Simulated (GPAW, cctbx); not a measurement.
## CsCaBr3: deformation density and structure factors from DFT

Question: by how much does bonding change the X-ray structure factors of CsCaBr3, and what does a routine refinement make of it?

The structure was built from the perovskite structure type, with a starting volume within about 10 % of a database entry's, and then relaxed; it need not be the stable form. All numbers below are calculated.

**1. Find the equilibrium geometry**

The density hangs on the geometry, so cell and atoms are relaxed first, with the symmetry held. The cutoff is set higher than for the density because stress converges slowly with plane waves.

Settings: GPAW 26.7.0, PBE, 570 eV, 3×3×3 k-points, Fermi–Dirac width 0.05 eV, BFGS to 0.03 eV/Å.

```text
cell
1.0
     5.663282635    0.000000000    0.000000000
     0.000000000    5.663282635    0.000000000
     0.000000000    0.000000000    5.663282635
Cs Ca Br
1 1 3
Direct
0.000000000 0.000000000 0.000000000
0.500000000 0.500000000 0.500000000
0.000000000 0.500000000 0.500000000
0.500000000 0.000000000 0.500000000
0.500000000 0.500000000 0.000000000
```

```console
$ OMP_NUM_THREADS=1 mpirun -n 4 gpaw python run.py > gpaw.log
```

```text
BFGS:    0      -17.652716        0.294505
BFGS:    1      -17.656393        0.280564
BFGS:    2      -17.695416        0.022788
cell  5.7649 5.7649 5.7649  90.00 90.00 90.00
volume 191.586 A^3, largest force 0.000 eV/A, largest stress 0.10 GPa
```

After 2 steps the volume has changed by +5.5 % and the energy by -0.043 eV; the largest stress left is 0.10 GPa. It took 13 s on 4 cores of Intel(R) Xeon(R) Platinum 8375C CPU @ 2.90GHz (Ice Lake) (shared host), peak memory 0.97 GiB.

Relaxed structure: Pm-3m (no. 221), a = 5.7649 Å, b = 5.7649 Å, c = 5.7649 Å, α = 90.00°, β = 90.00°, γ = 90.00°.

| atom | mult. | x | y | z |
| --- | --- | --- | --- | --- |
| Cs1 | 1 | 0 | 0 | 0 |
| Br1 | 3 | 0 | 1/2 | 1/2 |
| Ca1 | 1 | 1/2 | 1/2 | 1/2 |

**2. Density and charge transfer**

X-rays see the whole electron density, so the PAW density is rebuilt with its core regions. Subtracting spherical free atoms from the same code cancels the cores and leaves the deformation density Δρ, the part due to bonding.

Settings: PBE, 450 eV, 4×4×4 k-points, Fermi–Dirac width 0.05 eV; primitive cell of 5 atoms.

```console
$ OMP_NUM_THREADS=1 mpirun -n 4 gpaw python run.py > gpaw.log
```

```text
|iter:   1|       0s |  -17.830363 | -0.29 |       |
|iter:   2|       0s |  -17.858024 | -1.67 | -1.32 |
|iter:   3|       1s |  -17.719247 | -1.83 | -1.35 |
...
|iter:   7|       2s |  -17.684028c| -5.80 | -3.37 |
|iter:   8|       3s |  -17.684031c| -6.87 | -3.84 |
|iter:   9|       3s |  -17.684032c| -7.96c| -4.35c|
```

```text
grid (60, 60, 60)  electrons 180.000  moved by bonding 0.899 e
deformation density beyond 0.5 A of the nuclei: max 0.074, min -0.029 e/A^3
atom        x       y       z   Voronoi charge  moment
Cs1    0.0000  0.0000  0.0000      0.247       0.00
Br2    0.0000  0.5000  0.5000     -0.151       0.00
Br3    0.5000  0.0000  0.5000     -0.151       0.00
Br4    0.5000  0.5000  0.0000     -0.151       0.00
Ca5    0.5000  0.5000  0.5000      0.206       0.00
mean inner potential of superposed free atoms 11.537 V
total magnetic moment 0.000 muB
```

Deformation density in a plane through the shortest contact of the Br atom at the origin, in 0.01 e/Å³ (clipped at ±99); x from -1.6 to 4.5 Å, y from 2.4 down to -2.4 Å:

```text
 -1  -1  -1  -1  -1  -1  -1  -1  -1  -1  -1  -1  -1  -1  -1  -1
 -1  -1  -1   0   0   0  -1  -1  -1  -1  -1  -1  -1  -1  -1  -1
 -2  -1   0   0   1   0   0  -1  -2  -2  -2  -2  -2  -2  -2  -1
 -2   0   1   2   2   2   1  -1  -2  -3  -3  -2  -2  -3  -2  -1
 -1   1   3   2   2   2   2   1  -2  -2  -1   2  -1  -2  -2   1
  0   3   3  -1   .  -1   4   3   0   0   3   .   2   1   0   3
  2   5   3   .   .   .   4   4   2   3   .   .   .   4   1   4
  0   3   3  -1   .  -1   4   3   0   0   3   .   2   1   0   3
 -1   1   3   2   2   2   2   1  -2  -2  -1   2  -1  -2  -2   1
 -2   0   1   2   2   2   1  -1  -2  -3  -3  -2  -2  -3  -2  -1
 -2  -1   0   0   1   0   0  -1  -2  -2  -2  -2  -2  -2  -2  -1
 -1  -1  -1   0   0   0  -1  -1  -1  -1  -1  -1  -1  -1  -1  -1
 -1  -1  -1  -1  -1  -1  -1  -1  -1  -1  -1  -1  -1  -1  -1  -1
```

Atoms in or within 0.15 Å of the plane: Br (0.0, 0.0), Ca (2.9, 0.0) Å. Dots mark points within about 0.45 Å of a nucleus; large values next to them are atomic features.

Br gains most (-0.15 e) and Cs loses most (+0.25 e), as electronegativity suggests. Such charges fall far short of formal ones, since overlapping free atoms already put density on their neighbours. Along the shortest contact from the Br atom at the map's origin, Br–Ca at 2.88 Å, Δρ is +0.03 e/Å³ at the midpoint and highest, +0.07, 2.30 Å from Br (points within 0.5 Å of a nucleus left out): little piles up between the atoms, as in an ionic contact (the run has a band gap). Point values carry grid noise of about 0.01 e/Å³. The run needed 9 iterations, 8.4 s.

**3. From the density to structure factors**

The Fourier components of Δρ, added to those of the free atoms, give the static X-ray structure factors; the Mott–Bethe relation turns them into the Fourier components V of the potential that fast electrons feel.

```text
static structure factors of the conventional cell: F in electrons, V (Mott-Bethe) in volts
   h  k  l      d  |F| table  |F| free   |F| DFT   change   |V| free  |V| DFT  change %
   0  1  0  5.7649     0.600     0.603     0.390   -0.213     0.479    0.310    -35.3
   0  1  1  4.0764    34.288    34.357    34.222   -0.135     2.243    2.297      2.4
   1  1  1  3.3284   121.812   121.838   122.213    0.375     4.813    4.714     -2.1
   0  2  0  2.8824   147.632   147.705   148.073    0.368     6.419    6.346     -1.1
   0  2  1  2.5781     1.811     1.810     1.709   -0.101     0.288    0.272     -5.6
   1  2  1  2.3535    29.834    29.843    29.894    0.051     1.346    1.339     -0.5
   0  2  2  2.0382   131.595   131.658   131.556   -0.102     4.804    4.815      0.2
   1  2  2  1.9216     2.130     2.161     2.232    0.071     0.191    0.197      3.3
   0  3  0  1.9216     2.130     2.161     2.017   -0.144     0.191    0.178     -6.7
   0  3  1  1.8230    26.876    26.919    27.064    0.145     1.040    1.028     -1.1
   1  3  1  1.7382    99.400    99.394    99.206   -0.188     2.935    2.949      0.5
   2  2  2  1.6642   121.119   121.109   120.938   -0.171     3.902    3.913      0.3
   0  3  2  1.5989     2.389     2.418     2.411   -0.007     0.148    0.147     -0.3
   1  3  2  1.5407    24.726    24.773    24.783    0.010     0.865    0.864     -0.1
```

The largest X-ray change is +0.38 e on 111, 0.3 % of |F|. For electrons V goes as (Z − F)/g², and among components above 0.1 V the largest relative change is this: |V| of 010 moves by -35.3 % (0.48 to 0.31 V) against -35.3 % in |F|. The last three rows still change by up to 0.17 e; the table stops while the angles are still low. The tabulated Hartree–Fock atoms differ from the free DFT atoms by up to 0.07 e, so the choice of reference atom matters too.

**4. Refining ordinary atoms against data with bonding**

Routine crystallography fits spherical atoms. To see the bias, intensities are simulated from tabulated atoms plus the DFT change ΔF, so that bonding alone can misfit (6402 reflections of the full sphere, merged to the counts below, to 0.5 Å, 0.5 % proportional noise plus counting noise, assumed isotropic U as listed, Δρ smeared by the mean U) and refined with cctbx over different ranges.

```
                    range  data      R1  GooF  U Cs1 (true 0.0072)  U Br1 (true 0.0085)  U Ca1 (true 0.0103)  largest shift (Å)  Δρ max, min (e/Å³)
                 all data   205  0.0025  1.02               0.0072               0.0085               0.0103             0.0000         0.11, -0.12
 low resolution, d > 0.84    54  0.0023  1.32               0.0072               0.0085               0.0103             0.0000         0.07, -0.08
     high order, d < 0.75   131  0.0027  0.88               0.0072               0.0085               0.0103             0.0000         0.07, -0.07
occupancies free, d > 0.7    86  0.0022  1.16               0.0072               0.0085               0.0103             0.0000         0.10, -0.06
```

With all data GooF is 1.02, diluted by the many high-angle data; the misfit shows at low resolution; the top residual peak, near noise level, lies 1.12 Å from Br and 1.76 Å from Ca. No U is off by more than 3 s.u. at low resolution. Symmetry fixes every coordinate, so the shifts are zero by construction. With Cs1 held at 1 and the scale free, the other occupancies refine to Br1 1.000(0.001) and Ca1 1.001(0.002), within three s.u. of full.

**5. Answer**

Bonding moves 0.90 e in the primitive cell of CsCaBr3 and changes the structure factors of the conventional cell in the table above by at most 0.38 e (111, 0.3 %), and among reflections above 2 % of the strongest by up to 0.5 % (031). The shortest bond, Br–Ca, has Δρ = +0.03 e/Å³ at its midpoint, which with the charge transfer marks a mainly ionic contact. With all data GooF is 1.02, diluted by the many high-angle data. Limits: static density, frozen cores, no spin–orbit coupling.

[Outputs are excerpts: Python notices, other lines and further rows are left out; steps that failed or that the build refused (PBEsol, TPSS) are not shown.]

[Logs are printed without paths, hosts, clocks, repeated set-up lines and the standing remarks that a program may print on its own settings, such as how far it seeks lower states.]
